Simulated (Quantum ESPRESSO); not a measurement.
**The valence band of AuCu3 as photoemission sees it**

Wanted: projected DOS of AuCu3, weighted into photoemission and X-ray emission spectra, at several levels of theory. Spin–orbit coupling is left out of the bands throughout.

Calculated with Quantum ESPRESSO 7.5; DFT, LDA, plane waves, ultrasoft GBRV pseudopotentials, scalar-relativistic, in the first sound run; inputs show where later runs differ.

Report form: the programs' logs are mostly left out.

### Step 1. The structure

Symmetry: Pm-3m, No. 221, cubic system. The conventional cell has a = 3.740 Å, b = 3.740 Å, c = 3.740 Å, α = 90.00°, β = 90.00°, γ = 90.00°. Au has 12 Cu at 2.64 Å nearest. Nearest to Cu lie 8 Cu at 2.64 Å and 4 Au at 2.64 Å. Farther neighbours are not listed.

### Step 2. The base run: self-consistent run

First the self-consistent run; potential, DOS and bands follow from it in later steps.

scf.in reads:

```
&control
  calculation = 'scf'
  prefix = 'pes'
  outdir = './tmp'
  pseudo_dir = './pp'
  tprnfor = .true.
  tstress = .true.
/
&system
  ibrav = 0
  nat = 4
  ntyp = 2
  ecutwfc = 40.0
  ecutrho = 200.0
  occupations = 'smearing'
  nbnd = 46
  smearing = 'fd'
  degauss = 0.00367
/
&electrons
  conv_thr = 2.4e-08
  mixing_beta = 0.5
  electron_maxstep = 120
/
ATOMIC_SPECIES
Au 196.9666 au_lda_v1.uspp.F.UPF
Cu 63.5460 cu_lda_v1.2.uspp.F.UPF
CELL_PARAMETERS angstrom
 3.740000000 0.000000000 0.000000000
 0.000000000 3.740000000 0.000000000
 0.000000000 0.000000000 3.740000000
ATOMIC_POSITIONS crystal
Au 0.000000000 0.000000000 0.000000000
Cu 0.500000000 0.500000000 0.000000000
Cu 0.500000000 0.000000000 0.500000000
Cu 0.000000000 0.500000000 0.500000000
K_POINTS automatic
10 10 10 0 0 0
```

The run is started by

```bash
$ OMP_NUM_THREADS=1 mpirun -n 4 pw.x -nk 4 -in scf.in > scf.out
```

Elapsed: 17 s, on 4 MPI ranks of Intel Xeon at 2.60GHz (Ice Lake), shared host; 66 s of CPU time.

This step gave:

```
free energy  : -18035.2794 eV
Fermi energy : 15.66 eV
pressure     : -9.319 GPa
```

The run ends at a pressure of -9.32 GPa.

### Step 3. The base run: levels for the DOS

The levels for the density of states are solved on the fixed potential, without another SCF cycle.

nscf.in, as its differences from scf.in of step 2:

```diff
@@ -1,3 +1,3 @@
 &control
-  calculation = 'scf'
+  calculation = 'nscf'
   prefix = 'pes'
@@ -5,4 +5,3 @@
   pseudo_dir = './pp'
-  tprnfor = .true.
-  tstress = .true.
+  verbosity = 'high'
 /
@@ -23,2 +22,3 @@
   electron_maxstep = 120
+  diago_full_acc = .true.
 /
@@ -37,2 +37,2 @@
 K_POINTS automatic
-10 10 10 0 0 0
+14 14 14 0 0 0
```

The run is started by

```bash
$ OMP_NUM_THREADS=1 mpirun -n 4 pw.x -nk 4 -in nscf.in > nscf.out
```

Run time: 25 s. Hardware: 4 MPI ranks.

This step gave:

```
Fermi energy : 15.71 eV
```

### Step 4. Projected DOS and spectra

projwfc.x splits the states by atom and shell, which the spectra need, since each shell has its own cross section.

projwfc.in reads:

```
&projwfc
  prefix = 'pes'
  outdir = './tmp'
  filpdos = 'pes'
  ngauss = 0
  degauss = 0.00735
  DeltaE = 0.05
  Emin = -14.29
  Emax = 27.71
/
```

The run is started by

```bash
$ OMP_NUM_THREADS=1 mpirun -n 4 projwfc.x -nk 4 -in projwfc.in > projwfc.out
```

Elapsed: 2.8 s, on 4 MPI ranks.

This step gave:

```
zero of energy                                 : Fermi level
share of occupied states in no projected shell : 0.0059 of the occupied states in the window
DOS at the Fermi level                         : 1.062 states/eV/cell
```

The DOS has structure finer than the step of the table below, so its rows give means over 1 eV, whole bins alone (the curve runs from -11.4 to 12.0 eV). Peaks (eV: height): total -5.4: 11.9, -4.3: 6.14, -3.0: 15.8, -1.7: 18.8; Cu 3d -5.4: 2.42, -4.3: 3.24, -3.0: 13.7, -1.7: 16.8; Au 5d -6.0: 3.55, -5.3: 8.13, -1.7: 1.69; Cu 4p 9.5: 1.04, 10.0: 1.12, 11.1: 1.35, 11.5: 1.19; Cu 4s -6.2: 0.672, 7.4: 0.738, 8.7: 0.619, 9.5: 0.612.

The DOS by E, zero at the Fermi level; means over each step; values in states/eV/cell:

```
E (eV)   total    Cu 3d    Au 5d    Cu 4p   Cu 4s    Au 6p    Au 6s
   -10  0.0335   7.6e-5   1.6e-5  0.00217  0.0162  0.00348   0.0115
    -9   0.286  0.00147  0.00230   0.0523  0.0993   0.0632   0.0675
    -8   0.552   0.0107   0.0281    0.162   0.137    0.113    0.101
    -7    1.04   0.0711    0.287    0.252   0.197    0.123    0.109
    -6    4.63    0.742     2.76    0.470   0.395    0.170   0.0777
    -5    5.35     1.03     3.53    0.482  0.0853   0.0961    0.113
    -4    3.98     2.43    0.790    0.360   0.145    0.129   0.0874
    -3    12.4     10.6    0.722    0.661   0.105    0.220   0.0120
    -2    13.3     11.9    0.982    0.219  0.0365   0.0594  0.00677
    -1    1.91     1.27    0.196    0.258  0.0751   0.0860   0.0177
     0    1.11    0.405    0.115    0.393  0.0833   0.0766   0.0343
     1    1.08    0.266    0.104    0.497  0.0976   0.0753   0.0353
     2   0.927    0.172   0.0694    0.496  0.0872   0.0731   0.0280
     3   0.847    0.134   0.0489    0.435  0.0870   0.0704   0.0678
     4    1.04    0.136   0.0544    0.387   0.268   0.0815    0.108
     5    1.12    0.109   0.0544    0.425   0.367   0.0811   0.0708
     6    1.05   0.0816   0.0388    0.451   0.315   0.0849   0.0669
     7    1.31   0.0847   0.0316    0.478   0.473    0.106    0.109
     8    1.43   0.0776   0.0281    0.558   0.492    0.132   0.0930
     9    1.60   0.0690   0.0255    0.703   0.463    0.149    0.115
    10    1.48   0.0549   0.0201    0.763   0.313    0.163   0.0749
    11    1.81   0.0496   0.0248     1.09   0.258    0.152    0.122
```

Sums over each group's atoms; a table of it gives point samples, which can step over narrow peaks. The DOS of the group by E, zero at the Fermi level; values in states/eV:

```
E (eV)  Cu2: Cu 3d  Au1: Au 5d  Cu2: Cu 4p  Cu2: Cu 4s  Au1: Au 6p  Au1: Au 6s
   -11           0           0           0           0           0           0
   -10           0           0      1.1e-5      4.5e-4      2.0e-5      3.3e-4
    -9     0.00122     0.00158      0.0490      0.0979      0.0632      0.0662
    -8     0.00844      0.0206       0.139       0.124       0.108      0.0876
    -7      0.0445       0.124       0.235       0.150       0.114       0.114
    -6       0.801        3.22       0.545       0.445       0.153      0.0731
    -5       0.553        2.36       0.372      0.0714       0.110      0.0772
    -4       0.523       0.471       0.143      0.0733      0.0688      0.0273
    -3        12.5       0.736       0.688       0.104       0.211      0.0111
    -2        11.3       0.868       0.213      0.0287      0.0539     0.00564
    -1       0.829       0.123       0.262      0.0687      0.0818      0.0194
     0       0.408       0.121       0.360      0.0787      0.0735      0.0453
     1       0.243      0.0967       0.464      0.0941      0.0685      0.0330
     2       0.147      0.0611       0.469      0.0731      0.0654      0.0215
     3      0.0840      0.0327       0.320      0.0464      0.0516      0.0285
     4       0.105      0.0368       0.257       0.181      0.0665       0.102
     5       0.134      0.0637       0.525       0.450      0.0989      0.0983
     6      0.0786      0.0358       0.409       0.291      0.0808      0.0667
     7      0.0711      0.0260       0.374       0.397      0.0759       0.112
     8      0.0817      0.0265       0.565       0.452       0.159      0.0781
     9      0.0677      0.0237       0.705       0.372       0.158       0.102
    10      0.0732      0.0249        1.04       0.411       0.241       0.112
    11      0.0525      0.0294        1.19       0.294       0.154       0.156
```

This run's widths, added to any smearing of the DOS itself: Gaussian 0.15 eV, Lorentzian 0.05 eV plus 0.03 an eV of depth. Intensity against binding energy, zero at the Fermi level; values in % of the maximum within 13 eV:

```
binding energy (eV)  21.2 eV  150 eV  1486.7 eV  9251.7 eV
               -1.0    0.371   0.362      0.399      0.208
               -0.5    0.525   0.527      0.564      0.286
                0.0     2.87    2.34       2.95       1.97
                0.5     5.80    5.90       6.02       3.20
                1.0     8.36    9.15       8.93       4.18
                1.5     41.4    49.7       45.6       17.6
                2.0     60.2    84.0       67.5       19.0
                2.5     53.1    74.8       59.3       16.2
                3.0     59.3    84.6       66.1       17.5
                3.5     41.7    53.1       45.6       15.9
                4.0     17.1    10.5       17.8       13.3
                4.5     31.6    13.3       32.5       28.1
                5.0     49.2    7.98       49.1       49.1
                5.5     83.6    13.8       83.8       83.5
                6.0     51.6    7.81       51.8       52.9
                6.5     26.3    3.84       26.5       28.2
                7.0     6.50    1.15       6.57       7.81
                7.5     3.47   0.665       3.53       4.86
                8.0     2.05   0.417       2.09       3.21
                8.5     1.32   0.288       1.37       2.32
                9.0    0.884   0.215      0.980       1.76
                9.5    0.560   0.163      0.674       1.18
               10.0    0.342   0.118      0.375      0.472
               10.5    0.259  0.0966      0.271      0.284
               11.0    0.211  0.0824      0.219      0.215
```

Maxima picked by a test of local sharpness, so broad peaks and shoulders can be missing; peaks within 0.45 eV of a curve's cut are left out. Valence peaks, by row:

```
photon energy (eV)  binding energy (eV)  height (% of the maximum within 13 eV)  main shell  its share (%)
              21.2                6.051                                   52.05       Au 5d           91.4
              21.2                5.351                                     100       Au 5d           92.5
              21.2                4.401                                   32.79       Au 5d          71.38
              21.2                3.051                                   60.24       Cu 3d          75.27
              21.2                1.751                                   76.08       Cu 3d          69.78
               150                5.401                                   15.72       Cu 3d          75.52
               150                4.351                                   17.25       Cu 3d          94.02
               150                3.001                                   85.36       Cu 3d           99.3
               150                2.251                                   85.24       Cu 3d          99.38
               150                1.751                                     100       Cu 3d          99.05
              1487                6.051                                   52.32       Au 5d          90.06
              1487                5.351                                     100       Au 5d          91.63
              1487                4.401                                   34.07       Au 5d          68.06
              1487                3.051                                   67.03       Cu 3d          79.14
              1487                2.201                                   65.39       Cu 3d          80.91
              1487                1.751                                   84.73       Cu 3d           73.3
              9252                6.051                                   53.67       Au 5d          92.86
              9252                5.351                                     100       Au 5d          96.91
              9252                4.451                                   28.34       Au 5d          88.52
              9252                3.101                                   18.44       Au 5d          76.83
              9252                2.601                                   16.89       Au 5d          81.17
              9252                1.701                                   27.84       Au 5d          86.77
```

Shapes are the site's partial DOS without matrix elements, which overweights lines from ligand s bands. The intensity by emission energy less the core level's binding energy, zero at the Fermi level; read off at these points; values in % of the unpolarised maximum:

```
emission energy less the core level's binding energy (eV)  Au L-beta5  Cu L-alpha
                                                   -11.00        21.8       0.506
                                                   -10.50        25.2       0.582
                                                   -10.00        29.4       0.678
                                                    -9.50        34.5       0.805
                                                    -9.00        40.8       0.980
                                                    -8.50        48.3        1.23
                                                    -8.00        57.1        1.63
                                                    -7.50        67.0        2.30
                                                    -7.00        77.4        3.64
                                                    -6.50        87.2        6.22
                                                    -6.00        94.9        9.74
                                                    -5.50        99.2        13.2
                                                    -5.23       100.0        14.5
                                                    -5.00        99.7        15.9
                                                    -4.50        96.7        21.8
                                                    -4.00        91.2        36.4
                                                    -3.50        84.3        64.8
                                                    -3.00        77.1        90.2
                                                    -2.50        69.7        99.4
                                                    -2.33        67.3       100.0
                                                    -2.00        62.5        95.3
                                                    -1.50        55.4        67.0
                                                    -1.00        48.5        32.5
                                                    -0.50        42.0        15.6
                                                     0.00        36.1        8.38
                                                     0.50        31.0        4.67
                                                     1.00        26.6        2.98
```

Shapes are the site's partial DOS without matrix elements, which overweights lines from ligand s bands. Emission peaks, by row:

```
      line  energy (eV)  height (%)
Au L-beta5       -5.201         100
Cu L-alpha       -2.351         100
```

Table of broadened DOS, unweighted empty DOS by E, zero at the Fermi level; read off at these points:

```
E (eV)  broadened DOS, unweighted empty DOS (states/eV/cell)
 -0.93                                                8.7e-6
 -0.63                                               0.00195
 -0.23                                                 0.162
 -0.03                                                 0.502
  0.07                                                 0.710
  0.37                                                  1.12
  0.47                                                  1.15
  0.77                                                  1.08
  1.07                                                  1.08
  1.37                                                  1.07
  1.77                                                 0.975
  2.07                                                 0.916
  2.37                                                 0.886
  2.77                                                 0.834
  3.07                                                 0.764
  3.37                                                 0.883
  3.77                                                 0.918
  4.07                                                  1.01
  4.37                                                  1.23
  4.47                                                  1.24
  4.77                                                  1.21
  5.07                                                  1.16
  5.37                                                  1.02
  5.67                                                  1.14
  6.07                                                 0.963
  6.37                                                  1.01
  6.67                                                  1.19
  7.07                                                  1.27
  7.37                                                  1.46
  7.67                                                  1.46
  8.07                                                  1.43
  8.37                                                  1.47
  8.67                                                  1.55
  9.07                                                  1.51
  9.37                                                  1.68
  9.67                                                  1.53
 10.07                                                  1.59
 10.37                                                  1.46
 10.67                                                  1.63
 11.07                                                  1.90
 11.17                                                  1.91
 11.37                                                  1.85
```

The spectra weight each projected shell by its atomic cross section (Dirac–Hartree–Slater) and angular factor, for linear light with the analyser at 0° from the polarisation. Broadening, on top of any smearing of the DOS itself: a Gaussian of 0.15 eV and a Lorentzian of 0.05 eV plus 0.03 times the binding energy (full widths), Fermi edge at 77 K. Curves are cut 10 eV under the photon energy, above any shell that the free atom's threshold puts out of reach, or at the lower edge of the window: 11.2 eV at 21.2 eV, 11.5 eV at 150 eV, 11.5 eV at 1486.7 eV and 11.5 eV at 9251.7 eV. Dipole terms alone, which is rough above 3 keV; no background, satellites or final-state effects.

Share of each shell in the spectrum's area (%), by photon energy:

```
shell  21.2 eV  150 eV  1486.7 eV  9251.7 eV
Cu 3d     40.4    96.7       44.6        3.7
Cu 4s      0.2     0.2        1.1        3.7
Au 5d     56.7     3.0       53.1       87.6
Au 6s      0.2     0.0        0.5        3.4
```

Cross sections used, in Mb an electron:

```
shell  21.2 eV  150 eV  1486.7 eV  9251.7 eV
Cu 3d     0.80    0.44     8.0e-4     5.7e-7
Cu 4s    0.027   0.011     2.8e-4     5.4e-6
Au 5d      3.0   0.027     0.0024     2.6e-5
Au 6s    0.081  0.0060     2.8e-4     1.1e-5
```

At the Fermi level the DOS is 1.06 states/eV a cell, and on the broadened curves Cu 3d holds 38 % of the total there.

### Step 5. The base run: bands

The bands are solved at chosen points on the fixed potential.

bands.in, as its differences from nscf.in of step 3:

```diff
@@ -1,3 +1,3 @@
 &control
-  calculation = 'nscf'
+  calculation = 'bands'
   prefix = 'pes'
@@ -36,3 +36,12 @@
 Cu 0.000000000 0.500000000 0.500000000
-K_POINTS automatic
-14 14 14 0 0 0
+K_POINTS crystal
+92
+ 0.00000000 0.00000000 0.00000000 1
+ 0.00000000 0.03333333 0.00000000 1
+ 0.00000000 0.06666667 0.00000000 1
+ 0.00000000 0.10000000 0.00000000 1
+ 0.00000000 0.13333333 0.00000000 1
+ 0.00000000 0.16666667 0.00000000 1
+ ! [... 84 more points ...]
+ 0.50000000 0.50000000 0.03333333 1
+ 0.50000000 0.50000000 0.00000000 1
```

The run is started by

```bash
$ OMP_NUM_THREADS=1 mpirun -n 4 pw.x -nk 4 -in bands.in > bands.out
```

The job ended after 20 s (4 MPI ranks; 78 s of CPU time).

The electronic bands at the labelled points (eV, zero at the Fermi level; # counts the bands kept):

```
          point    #19    #20    #21    #22    #23    #24   #25   #26
              Γ  -1.36  -1.36  -1.36   1.22   1.22   1.22  6.07  7.53
0.47 of the way  -1.71  -1.50  -1.36  -1.26   2.83   2.83  6.73  7.28
              X  -1.98  -1.91  -1.50  -1.36   5.81   5.81  6.57  6.57
0.47 of the way  -1.75  -1.73  -1.60  -1.56   2.42   2.94  6.99  7.21
              M  -2.23  -2.14  -0.50  -0.50  -0.39   0.36  8.62  9.49
0.47 of the way  -1.84  -1.81  -1.70   0.01   0.27   4.68  5.01  7.52
              Γ  -1.36  -1.36  -1.36   1.22   1.22   1.22  6.07  7.53
0.47 of the way  -1.60  -1.53  -1.53   1.05   1.06   1.06  6.45  6.95
              R  -1.57  -1.57  -1.10  -1.08  -1.08  -1.08  2.52  4.13
0.47 of the way  -1.68  -1.68  -1.59  -1.52   1.91   2.04  3.57  4.35
              X  -1.98  -1.91  -1.50  -1.36   5.81   5.81  6.57  6.57
      jump to R  -1.57  -1.57  -1.10  -1.08  -1.08  -1.08  2.52  4.13
0.47 of the way  -1.81  -1.80  -0.61  -0.61  -0.47  -0.06  4.79  5.33
              M  -2.23  -2.14  -0.50  -0.50  -0.39   0.36  8.62  9.49
```

Of the bands kept, 3 cross the Fermi level on this path.

### Step 6. With PBEsol: self-consistent run

This step: DFT, PBEsol, plane waves, ultrasoft GBRV pseudopotentials, scalar-relativistic (Quantum ESPRESSO 7.5).

The run is repeated with PBEsol on the same cell, to see how much the levels hang on the functional.

Changes to scf.in since step 2:

```diff
@@ -25,4 +25,4 @@
 ATOMIC_SPECIES
-Au 196.9666 au_lda_v1.uspp.F.UPF
-Cu 63.5460 cu_lda_v1.2.uspp.F.UPF
+Au 196.9666 au_pbesol_v1.uspp.F.UPF
+Cu 63.5460 cu_pbesol_v1.2.uspp.F.UPF
 CELL_PARAMETERS angstrom
```

The run is started by

```bash
$ OMP_NUM_THREADS=1 mpirun -n 4 pw.x -nk 4 -in scf.in > scf.out
```

Run time: 17 s. Hardware: 4 MPI ranks.

Numbers from this step:

| Property | Result |
| --- | --- |
| free energy | -18031.5494 eV |
| Fermi energy | 15.89 eV |
| pressure | -3.335 GPa |

The run ends at a pressure of -3.33 GPa.

(Continued in part 2 of 2.)

[Logs are printed without paths, hosts, clocks, repeated set-up lines and the standing remarks that a program may print on its own settings, such as how far it seeks lower states.]

[Hosts, paths, dates, database ids (printed as entryN), source tags and the programs' standing remarks are cut or masked in the printed files.]

[Maps of the electrostatic potential energy from the unnamed code leave out the sawtooth potential of an applied field or a dipole correction, so their vacuum need not be flat; work functions include it.]

[Peak lists hold at most the 14 tallest peaks of each spectrum; further lines can be left out.]
